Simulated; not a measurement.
## Electron–phonon scattering in ZrTa in the B2 ordering

Wanted: the electron–phonon coupling λ, α²F(ω) and the phonon-limited resistivity of ZrTa in the B2 ordering, on meshes from cheap to dear.

Main program and level: unnamed code; DFT PBEsol, scalar-relativistic, plane waves, PAW.

The structure was built from a prototype and need not be the compound's stable phase.

**1. Set-up**

Symmetry: Pm-3m, No. 221, cubic system. Conventional cell: a = 3.459 Å, b = 3.459 Å, c = 3.459 Å, α = 90.00°, β = 90.00°, γ = 90.00°. Nearest to Ta lie 8 Zr at 3.00 Å. Nearest to Zr lie 8 Ta at 3.00 Å. Farther neighbours are not listed.

**2. Relaxation**

The structure is brought to rest under this functional.

Input file input.yaml:

```yaml
crystal:
  lattice:
    - [3.45876, 0.0, 0.0]
    - [0.0, 3.45876, 0.0]
    - [0.0, 0.0, 3.45876]
  atoms:
    - { symbol: Ta, position: [0.0, 0.0, 0.0] }
    - { symbol: Zr, position: [0.5, 0.5, 0.5] }
kpoints:
  mp_grid: { grid: [8, 8, 8] }
hamiltonian:
  xc: pbesol
scf:
  occupations: { method: gaussian, width: 0.1 }
output:
  forces: true
  stress: true
  eigenvalues: true
  write_density: true
  write_potential: true
  elf: true
  volumetric_format: npy
relax:
  adjacent_minimum: "off"
  f_tol: 0.005
  max_steps: 80
  cell: { stress_tol: 0.05 }
```

On the command line:

```
> dft run input.yaml --threads 4 --pin off --max-ram 8192MiB --backend cpu --events-out ev --progress --plain --runs-dir out
```

Numbers of over 12 decimals in the logs are rounded to 6 here.

The program printed:

```text
Engine: dft, aarch64-unknown-linux-gnu
Pseudopotentials: kind: paw
Pseudopotential: Ta, paw, valence charge 13, recommended cutoff 420 eV (normal), Ta.paw
Pseudopotential: Zr, paw, valence charge 12, recommended cutoff 420 eV (normal), Zr.paw
Functional definition: PBEsol
  exchange = pbesol_x
  correlation = pbesol_c
Crystal: 2 atoms, lattice volume = 41.377 Å³
Basis set: ecut = 420 eV, 799 PW (Γ), exchange–correlation on 48×48×48 points (8 copies of the dense FFT grid, shifted against one another)
Bands: 17, of which v1, the nominal top of the filled ones, is band 13 counted from 1 (12 counted from 0)
Symmetry: 48 space group operations
Space group: Pm-3m (ITA 221), of the structure as read, at distance tolerance 3.5e-5 Å
k-points: 35 of 512
Non-local potential: Ta, projectors of the file, l = 0: 3, l = 1: 2, l = 2: 2, l = 3: 1
Non-local potential: Zr, projectors of the file, l = 0: 3, l = 1: 2, l = 2: 2, l = 3: 2
PAW form: soft (Blöchl's): semilocal exchange-correlation on the pseudo side does not see the compensation charge
PAW frozen core: Ta, regenerated for the run's functional, and the local potential with it (the file was generated under x = pbe(κ = 0.804, μ = 0.219515), c = pbe(β = 0.066725))
PAW frozen core: Zr, regenerated for the run's functional, and the local potential with it (the file was generated under x = pbe(κ = 0.804, μ = 0.219515), c = pbe(β = 0.066725))
PAW one-centre angular grid: Ta, 590 points (default); XC on 64 Gauss nodes
PAW one-centre angular grid: Zr, 590 points (default); XC on 64 Gauss nodes
Initial density: superposition of atomic densities (neutral atoms: chi_scale 0, normalization atom), corrected by the library's trained network
Initial wavefunctions: pseudopotential atomic-orbital guess
Functional: x = pbesol(κ = 0.804, μ = 0.123457), c = pbesol(β = 0.046)
SCF iter   1: F=—  HF=-13934.710597 eV  |F-HF|=—  |Δ(HF+E_count)|=         —  Δρ=3.72e-3  dr2=9.34e-3  ethr=1.77e-3  ⟨swp⟩=4.9  Hψ=2552  notcnv=0
preconditioner: auto → none  [metal: Δε(μ)=0.061 eV  Ē_g=4.191 eV  σ=0.100 eV  W_gap=0.33  n_scr=6 (ndim 8)  ℏωp=17.3 eV  f_vac=0.000  D(μ)=3.54/eV (n_scr^D=32)  sad-step TF]
SCF iter   2: F=—  HF=-13934.710267 eV  |F-HF|=—  |Δ(HF+E_count)|=   3.30e-4  Δρ=2.44e-3  dr2=4.70e-3  ethr=3.74e-5  ⟨swp⟩=1.7  Hψ=961  notcnv=0
SCF iter   3: F=—  HF=-13934.709571 eV  |F-HF|=—  |Δ(HF+E_count)|=   6.95e-4  Δρ=5.22e-4  dr2=7.66e-5  ethr=1.88e-5  ⟨swp⟩=1.9  Hψ=698  notcnv=0
SCF iter   4: F=—  HF=-13934.709565 eV  |F-HF|=—  |Δ(HF+E_count)|=   5.88e-6  Δρ=1.62e-4  dr2=4.21e-6  ethr=3.06e-7  ⟨swp⟩=2.0  Hψ=957  notcnv=0
SCF iter   5: F=—  HF=-13934.709565 eV  |F-HF|=—  |Δ(HF+E_count)|=   2.01e-7  Δρ=2.72e-5  dr2=2.46e-7  ethr=1.68e-8  ⟨swp⟩=2.2  Hψ=960  notcnv=0
SCF iter   6: F=-13934.709565 eV  HF=-13934.709565 eV  |F-HF|=7.54e-9  |Δ(HF+E_count)|=   7.32e-8  Δρ=7.92e-6  dr2=1.06e-8  ethr=4.00e-10  ⟨swp⟩=8.7  Hψ=3585  notcnv=0
SCF 1 converged in 6 iterations: F = -13934.709565 eV  dr2 = 1.06e-8
  greatest PAW one-centre occupation: 1.000 electrons in one spin orbital (limit 2), on the Ta atom at site 0 (counted from 0), in its partial waves of l = 0
relax step   1: F+E_penalty+E_count = -13934.70956542 eV  Δ(F+E_penalty+E_count) = +0.000e0 eV  max|allowed force component| = 1.272e-29 eV/Å  Δτ_max = 0.0000 Å  P = -7.090 GPa  Ω = 41.377 Å³  (6 SCF iters, dr2 threshold 1.00e-7 eV, accepted)
Crystal: 2 atoms, lattice volume = 35.616 Å³
Basis set: ecut = 420 eV, 739 PW (Γ), exchange–correlation on 48×48×48 points (8 copies of the dense FFT grid, shifted against one another)
Initial density: handed on by an earlier stage of this run
Initial wavefunctions: those handed on with the density
iter 1 solved again at ethr=1.10e-5 eV; its pass at ethr=3.10e-3 eV (dr2=2.74e-3 eV) is discarded
SCF iter   1: F=—  HF=-13934.593473 eV  |F-HF|=—  |Δ(HF+E_count)|=         —  Δρ=3.04e-3  dr2=2.96e-3  ethr=1.10e-5  ⟨swp⟩=2.0  Hψ=4201  notcnv=0
preconditioner: auto → none  [metal: Δε(μ)=0.004 eV  Ē_g=4.803 eV  σ=0.100 eV  W_gap=0.02  n_scr=6 (ndim 8)  ℏωp=18.7 eV  f_vac=0.000  D(μ)=4.02/eV (n_scr^D=56)]
SCF iter   2: F=—  HF=-13934.594534 eV  |F-HF|=—  |Δ(HF+E_count)|=   1.06e-3  Δρ=1.36e-3  dr2=4.79e-4  ethr=1.10e-5  ⟨swp⟩=1.7  Hψ=664  notcnv=0
SCF iter   3: F=—  HF=-13934.594985 eV  |F-HF|=—  |Δ(HF+E_count)|=   4.51e-4  Δρ=1.08e-4  dr2=3.51e-6  ethr=1.92e-6  ⟨swp⟩=1.7  Hψ=669  notcnv=0
SCF iter   4: F=—  HF=-13934.594981 eV  |F-HF|=—  |Δ(HF+E_count)|=   4.42e-6  Δρ=1.39e-5  dr2=5.58e-8  ethr=1.40e-8  ⟨swp⟩=2.0  Hψ=1006  notcnv=0
iter 5 did not close the SCF: its close was put off for the readings that it lacked (scf_convergence_deferred on its scf_iter line)
SCF iter   5: F=-13934.594981 eV  HF=-13934.594981 eV  |F-HF|=3.71e-10  |Δ(HF+E_count)|=   4.17e-9  Δρ=2.88e-6  dr2=1.31e-9  ethr=2.23e-10  ⟨swp⟩=2.2  Hψ=899  notcnv=0
SCF iter   6: F=-13934.594981 eV  HF=-13934.594981 eV  |F-HF|=1.20e-10  |Δ(HF+E_count)|=  7.06e-10  Δρ=5.00e-7  dr2=1.47e-10  ethr=5.22e-12  ⟨swp⟩=4.5  Hψ=2921  notcnv=0
SCF 2 converged in 6 iterations: F = -13934.594981 eV  dr2 = 1.47e-10
relax step   2: F+E_penalty+E_count = -13934.59498076 eV  Δ(F+E_penalty+E_count) = +1.146e-1 eV  max|allowed force component| = 1.035e-30 eV/Å  Δτ_max = 0.0000 Å  P = +16.053 GPa  Ω = 35.616 Å³  energy of the carried Pulay correction = +1.168e-3 eV  (6 SCF iters, dr2 threshold 2.00e-7 eV, rejected (line search))
Crystal: 2 atoms, lattice volume = 39.424 Å³
Basis set: ecut = 420 eV, 751 PW (Γ), exchange–correlation on 48×48×48 points (8 copies of the dense FFT grid, shifted against one another)
iter 1 solved again at ethr=6.03e-6 eV; its pass at ethr=3.10e-3 eV (dr2=1.51e-3 eV) is discarded
SCF iter   1: F=—  HF=-13934.759066 eV  |F-HF|=—  |Δ(HF+E_count)|=         —  Δρ=2.19e-3  dr2=1.64e-3  ethr=6.03e-6  ⟨swp⟩=2.1  Hψ=4224  notcnv=0
preconditioner: auto → none  [insulator: Δε(μ)=0.120 eV  Ē_g=4.372 eV  σ=0.100 eV  W_gap=0.57  n_scr=6 (ndim 8)  ℏωp=17.7 eV  f_vac=0.000  D(μ)=3.49/eV (n_scr^D=32)  ε∞_Penn≈17.5]
SCF iter   2: F=—  HF=-13934.759593 eV  |F-HF|=—  |Δ(HF+E_count)|=   5.27e-4  Δρ=9.66e-4  dr2=2.63e-4  ethr=6.03e-6  ⟨swp⟩=1.5  Hψ=626  notcnv=0
SCF iter   3: F=—  HF=-13934.759818 eV  |F-HF|=—  |Δ(HF+E_count)|=   2.26e-4  Δρ=8.25e-5  dr2=1.81e-6  ethr=1.05e-6  ⟨swp⟩=1.8  Hψ=658  notcnv=0
SCF iter   4: F=—  HF=-13934.759828 eV  |F-HF|=—  |Δ(HF+E_count)|=   9.51e-6  Δρ=1.07e-5  dr2=3.76e-8  ethr=7.23e-9  ⟨swp⟩=2.0  Hψ=960  notcnv=0
SCF iter   5: F=—  HF=-13934.759828 eV  |F-HF|=—  |Δ(HF+E_count)|=  3.60e-10  Δρ=2.25e-6  dr2=7.24e-10  ethr=1.50e-10  ⟨swp⟩=2.0  Hψ=968  notcnv=0
SCF iter   6: F=—  HF=-13934.759828 eV  |F-HF|=—  |Δ(HF+E_count)|=  4.02e-10  Δρ=3.53e-7  dr2=7.90e-11  ethr=1.00e-12  ⟨swp⟩=5.9  Hψ=2601  notcnv=0
SCF iter   7: F=-13934.759828 eV  HF=-13934.759828 eV  |F-HF|=1.82e-12  |Δ(HF+E_count)|=  1.27e-11  Δρ=5.51e-8  dr2=1.21e-12  ethr=1.00e-12  ⟨swp⟩=5.0  Hψ=2284  notcnv=0
SCF 3 converged in 7 iterations: F = -13934.759828 eV  dr2 = 1.21e-12
relax step   3: F+E_penalty+E_count = -13934.75982775 eV  Δ(F+E_penalty+E_count) = -5.026e-2 eV  max|allowed force component| = 1.496e-30 eV/Å  Δτ_max = 0.0000 Å  P = -0.874 GPa  Ω = 39.424 Å³  energy of the carried Pulay correction = +3.773e-4 eV  (7 SCF iters, accepted)
[...]
relax step   4: F+E_penalty+E_count = -13934.76054598 eV  Δ(F+E_penalty+E_count) = -7.182e-4 eV  max|allowed force component| = 8.053e-31 eV/Å  Δτ_max = 0.0000 Å  P = +0.057 GPa  Ω = 39.164 Å³  energy of the carried Pulay correction = +4.289e-4 eV  (6 SCF iters, dr2 threshold 2.00e-7 eV, accepted)
[...]
relax step   5: F+E_penalty+E_count = -13934.76054573 eV  Δ(F+E_penalty+E_count) = +2.501e-7 eV  max|allowed force component| = 2.153e-30 eV/Å  Δτ_max = 0.0000 Å  P = +0.001 GPa  Ω = 39.179 Å³  energy of the carried Pulay correction = +4.258e-4 eV  (6 SCF iters, accepted)
Initial wavefunctions: pseudopotential atomic-orbital guess (no wavefunctions were taken with the density)
iter 1 solved again at ethr=6.52e-8 eV; its pass at ethr=3.10e-3 eV (dr2=1.63e-5 eV) is discarded
SCF iter   1: F=—  HF=-13934.760192 eV  |F-HF|=—  |Δ(HF+E_count)|=         —  Δρ=6.03e-5  dr2=1.55e-7  ethr=6.52e-8  ⟨swp⟩=3.1  Hψ=4229  notcnv=0
SCF iter   2: F=—  HF=-13934.760199 eV  |F-HF|=—  |Δ(HF+E_count)|=   7.05e-6  Δρ=2.96e-5  dr2=3.47e-8  ethr=6.19e-10  ⟨swp⟩=2.2  Hψ=947  notcnv=0
SCF iter   3: F=—  HF=-13934.760199 eV  |F-HF|=—  |Δ(HF+E_count)|=   4.43e-8  Δρ=1.41e-6  dr2=3.39e-10  ethr=1.39e-10  ⟨swp⟩=2.7  Hψ=1049  notcnv=0
iter 4 did not close the SCF: its close was put off for the readings that it lacked (scf_convergence_deferred on its scf_iter line)
SCF iter   4: F=-13934.760199 eV  HF=-13934.760199 eV  |F-HF|=5.46e-12  |Δ(HF+E_count)|=  9.82e-11  Δρ=3.04e-7  dr2=8.49e-12  ethr=1.36e-12  ⟨swp⟩=2.1  Hψ=706  notcnv=0
iter 5 did not close the SCF: its close was put off for the readings that it lacked (scf_convergence_deferred on its scf_iter line)
SCF iter   5: F=-13934.760199 eV  HF=-13934.760199 eV  |F-HF|=7.28e-12  |Δ(HF+E_count)|=  1.46e-11  Δρ=1.98e-8  dr2=1.14e-13  ethr=1.00e-12  ⟨swp⟩=1.0  Hψ=595  notcnv=0
iter 6 did not close the SCF: its close was put off for the readings that it lacked (scf_convergence_deferred on its scf_iter line)
SCF iter   6: F=-13934.760199 eV  HF=-13934.760199 eV  |F-HF|=9.09e-12  |Δ(HF+E_count)|=  1.46e-11  Δρ=4.21e-9  dr2=6.26e-15  ethr=1.00e-12  ⟨swp⟩=1.0  Hψ=595  notcnv=0
iter 7 did not close the SCF: its close was put off for the readings that it lacked (scf_convergence_deferred on its scf_iter line)
SCF iter   7: F=-13934.760199 eV  HF=-13934.760199 eV  |F-HF|=1.82e-12  |Δ(HF+E_count)|=  5.46e-12  Δρ=6.30e-10  dr2=1.50e-16  ethr=1.00e-12  ⟨swp⟩=1.0  Hψ=595  notcnv=0
SCF iter   8: F=-13934.760199 eV  HF=-13934.760199 eV  |F-HF|=1.09e-11  |Δ(HF+E_count)|=  9.09e-12  Δρ=1.31e-10  dr2=4.99e-18  ethr=1.00e-12  ⟨swp⟩=2.0  Hψ=1670  notcnv=0
SCF 6 converged in 8 iterations: F = -13934.760199 eV  dr2 = 4.99e-18
relax step   6: F+E_penalty+E_count = -13934.76019889 eV  Δ(F+E_penalty+E_count) = +3.468e-4 eV  max|allowed force component| = 2.235e-30 eV/Å  Δτ_max = 0.0000 Å  P = -0.009 GPa  Ω = 39.179 Å³  stress off target by 8.86e-3 GPa  SCF on the basis re-selected at this cell (its energy is not comparable with the rows above)  (8 SCF iters)
basis re-selected at this cell: Δ(F+E_penalty+E_count) = +3.468e-4 eV, ΔP = -0.010 GPa vs the last step (what re-selecting the basis moved, of the pressure what is left beyond the Pulay correction that the steps carried, after the strain that the cell walked since its last selection, with what the two solves' SCF thresholds leave and, on support functions, any second-order correction that the steps lacked; it is no m [...]
SCF converged after 8 iterations
Free energy (F): -13934.760199 eV
Harris-Foulkes:  -13934.760199 eV  (|F-HF|=1.09e-11)
Internal energy: -13934.742367 eV  (E = F + TS)
E sigma→0 (E₀):  -13934.751283 eV
Entropy (-TS):   -0.017832 eV (-8.916 meV/atom)
Fermi energy:    16.681070 eV
--- Per-component energies (eV) ---
  E_band       = -187.421864
  E_kinetic    = 701.605743
  E_local      = -1148.721375  (includes V_loc(G=0)·N_el)
  E_nonlocal   = 99.853100
  E_hartree    = 375.685758
  E_xc         = -377.894196
  E_vxc        = -394.812825  (∫ρ·V_xc dr)
  E_paw        = -11172.685992  (= ΣΔE_a)
  E_vpaw       = -196.718195  (= ΣTr[D̂ρ^β])
  E_aug_tail   = 0.000172  (compensation charges beyond the density's cutoff)
  E_ewald      = -2412.964944
  E_core_change = 0.379367  (= ΣΔE_core)
  E_smearing   = -0.017832  (= −TS)
  E_closure    = 0.000000  (closes the sum)
  Σ components = -13934.760199   (vs F -13934.760199, Δ=0.00e0)
--- Forces (eV/Å), atoms counted from 1 ---
  atom   1  Ta     0.00000000    -0.00000000    -0.00000000
  atom   2  Zr    -0.00000000     0.00000000    -0.00000000
  max |Σ_I F_I| component: 3.94e-30 eV/Å
--- Stress (GPa, compression-positive) ---
       -0.008856      -0.000000      -0.000000
       -0.000000      -0.008856      -0.000000
       -0.000000      -0.000000      -0.008856
  P = ⅓ Tr σ = -0.0089 GPa (-0.089 kbar)
--- Band table (eV; the first three rows and the last of 35) ---
  k-point 0: bands = [... 9 lower, 13.3173, 13.3173, 17.5808, 17.5808, 17.5808, 20.6332, 20.6332, 23.2540]
  k-point 1: bands = [... 9 lower, 13.4884, 13.5699, 17.5328, 17.5328, 17.7262, 20.0943, 20.8135, 21.8671]
  k-point 2: bands = [... 9 lower, 13.9954, 14.1481, 17.4767, 17.4767, 18.1511, 18.8414, 20.2442, 20.2442]
  k-point 34: bands = [... 9 lower, 15.7575, 15.7575, 15.8744, 15.8744, 15.8744, 21.0725, 21.0725, 22.1574]
--- Relaxed structure (5 steps of the walk, 4 accepted, 1 SCFs on fresh bases) ---
  F+E_penalty+E_count = -13934.76019889 eV   max|allowed force component| = 2.235e-30 eV/Å   (the final SCF, on the basis selected at the relaxed cell)
  cell:  # Å, volume = 39.1794 Å³
    - [3.396403, 0, 0]
    - [0, 3.396403, 0]
    - [0, 0, 3.396403]
  atoms:
    - { symbol: Ta, position: [0, 0, 0] }
    - { symbol: Zr, position: [0.5, 0.5, 0.5] }
```

Run time: 3.2 s. Hardware: 4 threads of Arm Neoverse V1, shared host; peak memory 0.35 GiB.

The steps of the relaxation:

```
step  energy less that of the first step (eV)  largest force component (eV/Å)  pressure (GPa)  volume (Å³)
   1                                   0.0000                          0.0000           -7.09        41.38
   2                                   0.1146                          0.0000           16.05        35.62
   3                                  -0.0503                          0.0000           -0.87        39.42
   4                                  -0.0510                          0.0000            0.06        39.16
   5                                  -0.0510                          0.0000            0.00        39.18
  6*                                  -0.0506                          0.0000           -0.01        39.18
```

Relaxation steps marked * repeat the geometry before them on a plane-wave basis chosen anew for their cell, so energy and pressure can jump there. Relaxation step 2 was tried and not accepted.

The run keeps the 48 symmetry operations that it works with, so distortions that break them were not tested.

| conventional cell, symmetrised | before | after | change |
| --- | --- | --- | --- |
| a (Å) | 3.459 | 3.396 | -1.8 % |
| b (Å) | 3.459 | 3.396 | -1.8 % |
| c (Å) | 3.459 | 3.396 | -1.8 % |
| volume (Å³/atom) | 20.69 | 19.59 | -5.3 % |

The relaxed structure:

```xyz
2
Lattice="3.3964 0.0000 0.0000 0.0000 3.3964 0.0000 0.0000 0.0000 3.3964" Properties=species:S:1:pos:R:3 pbc="T T T"
Ta    0.0000    0.0000    0.0000
Zr    1.6982    1.6982    1.6982
```

This step gave:

```
pressure          : -0.008856 GPa
volume per atom   : 19.59 Å³
metallic on mesh  : yes
gap on the k-mesh : 0 eV
```

Electrostatic potential energy in the ac plane at fractional y = 0.000, with atoms of Ta within 0.2 Å of it. With pseudopotentials it is smooth inside the atoms' cores, unlike the true potential.

Ten even steps from '_' (-58 eV) to '@' (19 eV):
```
____..==**##@@@@@@@@@@@@##**==..__
__..--++**%%@@@@@@@@@@@@%%**++--..
--==++**##%%@@@@@@@@@@@@%%##**++==
++****##%%@@@@@@@@@@@@@@@@%%##****
####%%%%@@@@@@@@@@@@@@@@@@@@%%%%##
@@@@@@@@@@@@@@@@@@@@@@@@@@@@@@@@@@
@@@@@@@@@@@@@@@@@@@@@@@@@@@@@@@@@@
@@@@@@@@@@@@@@@@@@@@@@@@@@@@@@@@@@
@@@@@@@@@@@@@@@@@@@@@@@@@@@@@@@@@@
@@@@@@@@@@@@@@@@@@@@@@@@@@@@@@@@@@
@@@@@@@@@@@@@@@@@@@@@@@@@@@@@@@@@@
####%%%%@@@@@@@@@@@@@@@@@@@@%%%%##
++****##%%@@@@@@@@@@@@@@@@%%##****
--==++**##%%@@@@@@@@@@@@%%##**++==
__..--++**%%@@@@@@@@@@@@%%**++--..
____..==**##@@@@@@@@@@@@##**==..__
______--++##@@@@@@@@@@@@##++--____
```
Columns run along a (3.4 Å; values clipped at the 3rd and 97th percentile), rows up along c (3.4 Å). Atoms in or near the plane, at fractional coordinates: Ta at (0.00, 0.00).

ELF in the ac plane at fractional y = 0.000, with atoms of Ta within 0.2 Å of it. It is the smooth field of the valence electrons, not physical close to the nuclei.

Values, 14 rows by 14 columns, each cell a mean:
```
0.23 0.47 0.68 0.56 0.25 0.22 0.39 0.47 0.36 0.20 0.30 0.60 0.67 0.42
0.61 0.68 0.67 0.45 0.22 0.28 0.44 0.51 0.42 0.24 0.25 0.49 0.68 0.67
0.62 0.59 0.47 0.29 0.24 0.36 0.49 0.53 0.48 0.33 0.23 0.32 0.49 0.60
0.32 0.29 0.24 0.24 0.32 0.43 0.49 0.51 0.49 0.41 0.30 0.23 0.25 0.30
0.18 0.20 0.26 0.34 0.42 0.45 0.44 0.43 0.44 0.45 0.41 0.33 0.24 0.20
0.34 0.37 0.43 0.48 0.48 0.43 0.37 0.35 0.37 0.44 0.49 0.48 0.42 0.36
0.45 0.47 0.51 0.53 0.50 0.41 0.34 0.31 0.35 0.43 0.51 0.53 0.51 0.47
0.36 0.39 0.45 0.49 0.49 0.42 0.36 0.34 0.37 0.44 0.49 0.49 0.44 0.39
0.20 0.22 0.29 0.38 0.44 0.45 0.42 0.41 0.43 0.45 0.43 0.36 0.28 0.22
0.27 0.25 0.22 0.24 0.34 0.44 0.49 0.50 0.48 0.42 0.32 0.24 0.22 0.25
0.59 0.55 0.43 0.27 0.24 0.38 0.49 0.53 0.48 0.34 0.24 0.29 0.45 0.56
0.64 0.68 0.65 0.43 0.22 0.29 0.45 0.51 0.43 0.26 0.24 0.47 0.67 0.68
0.30 0.51 0.68 0.55 0.25 0.22 0.39 0.47 0.37 0.20 0.29 0.59 0.68 0.47
0.05 0.30 0.64 0.59 0.27 0.20 0.36 0.45 0.34 0.18 0.32 0.62 0.61 0.23
```
Columns run along a (3.4 Å), rows up along c (3.4 Å). Atoms in or near the plane, at fractional coordinates: Ta at (0.00, 0.00).

Valence density in the ac plane at fractional y = 0.000, with atoms of Ta within 0.2 Å of it. It is the smooth field of the valence electrons, not physical close to the nuclei.

Values in e/Å³, 14 rows by 14 columns, each cell a mean:
```
4.0 4.3 3.6 1.9 0.6 0.3 0.2 0.2 0.2 0.3 0.8 2.1 3.8 4.3
4.1 3.7 2.6 1.2 0.5 0.3 0.2 0.2 0.2 0.3 0.5 1.4 2.8 3.8
2.4 2.0 1.3 0.6 0.3 0.2 0.2 0.2 0.2 0.2 0.4 0.7 1.4 2.1
0.9 0.7 0.5 0.3 0.3 0.2 0.2 0.2 0.2 0.2 0.3 0.4 0.5 0.8
0.3 0.3 0.3 0.2 0.2 0.2 0.2 0.2 0.2 0.2 0.2 0.2 0.3 0.3
0.2 0.2 0.2 0.2 0.2 0.2 0.2 0.2 0.2 0.2 0.2 0.2 0.2 0.2
0.2 0.2 0.2 0.2 0.2 0.2 0.2 0.2 0.2 0.2 0.2 0.2 0.2 0.2
0.2 0.2 0.2 0.2 0.2 0.2 0.2 0.2 0.2 0.2 0.2 0.2 0.2 0.2
0.3 0.3 0.3 0.2 0.2 0.2 0.2 0.2 0.2 0.2 0.2 0.2 0.3 0.3
0.7 0.6 0.4 0.3 0.2 0.2 0.2 0.2 0.2 0.2 0.3 0.3 0.5 0.6
2.1 1.8 1.1 0.6 0.3 0.2 0.2 0.2 0.2 0.2 0.3 0.6 1.2 1.9
3.9 3.5 2.4 1.1 0.4 0.3 0.2 0.2 0.2 0.3 0.5 1.3 2.6 3.6
4.1 4.3 3.5 1.8 0.6 0.3 0.2 0.2 0.2 0.3 0.7 2.0 3.7 4.3
3.4 4.1 3.9 2.1 0.7 0.3 0.2 0.2 0.2 0.3 0.9 2.4 4.1 4.0
```
Columns run along a (3.4 Å), rows up along c (3.4 Å). Atoms in or near the plane, at fractional coordinates: Ta at (0.00, 0.00).

The largest force is now zero by symmetry and the largest stress component 0.0089 GPa, small enough for phonons.

(Continued in part 2 of 4.)

[Logs are printed without paths, hosts, clocks, repeated set-up lines and the standing remarks that a program may print on its own settings, such as how far it seeks lower states.]

[Hosts, paths, dates, database ids (printed as entryN), source tags and the programs' standing remarks are cut or masked in the printed files.]
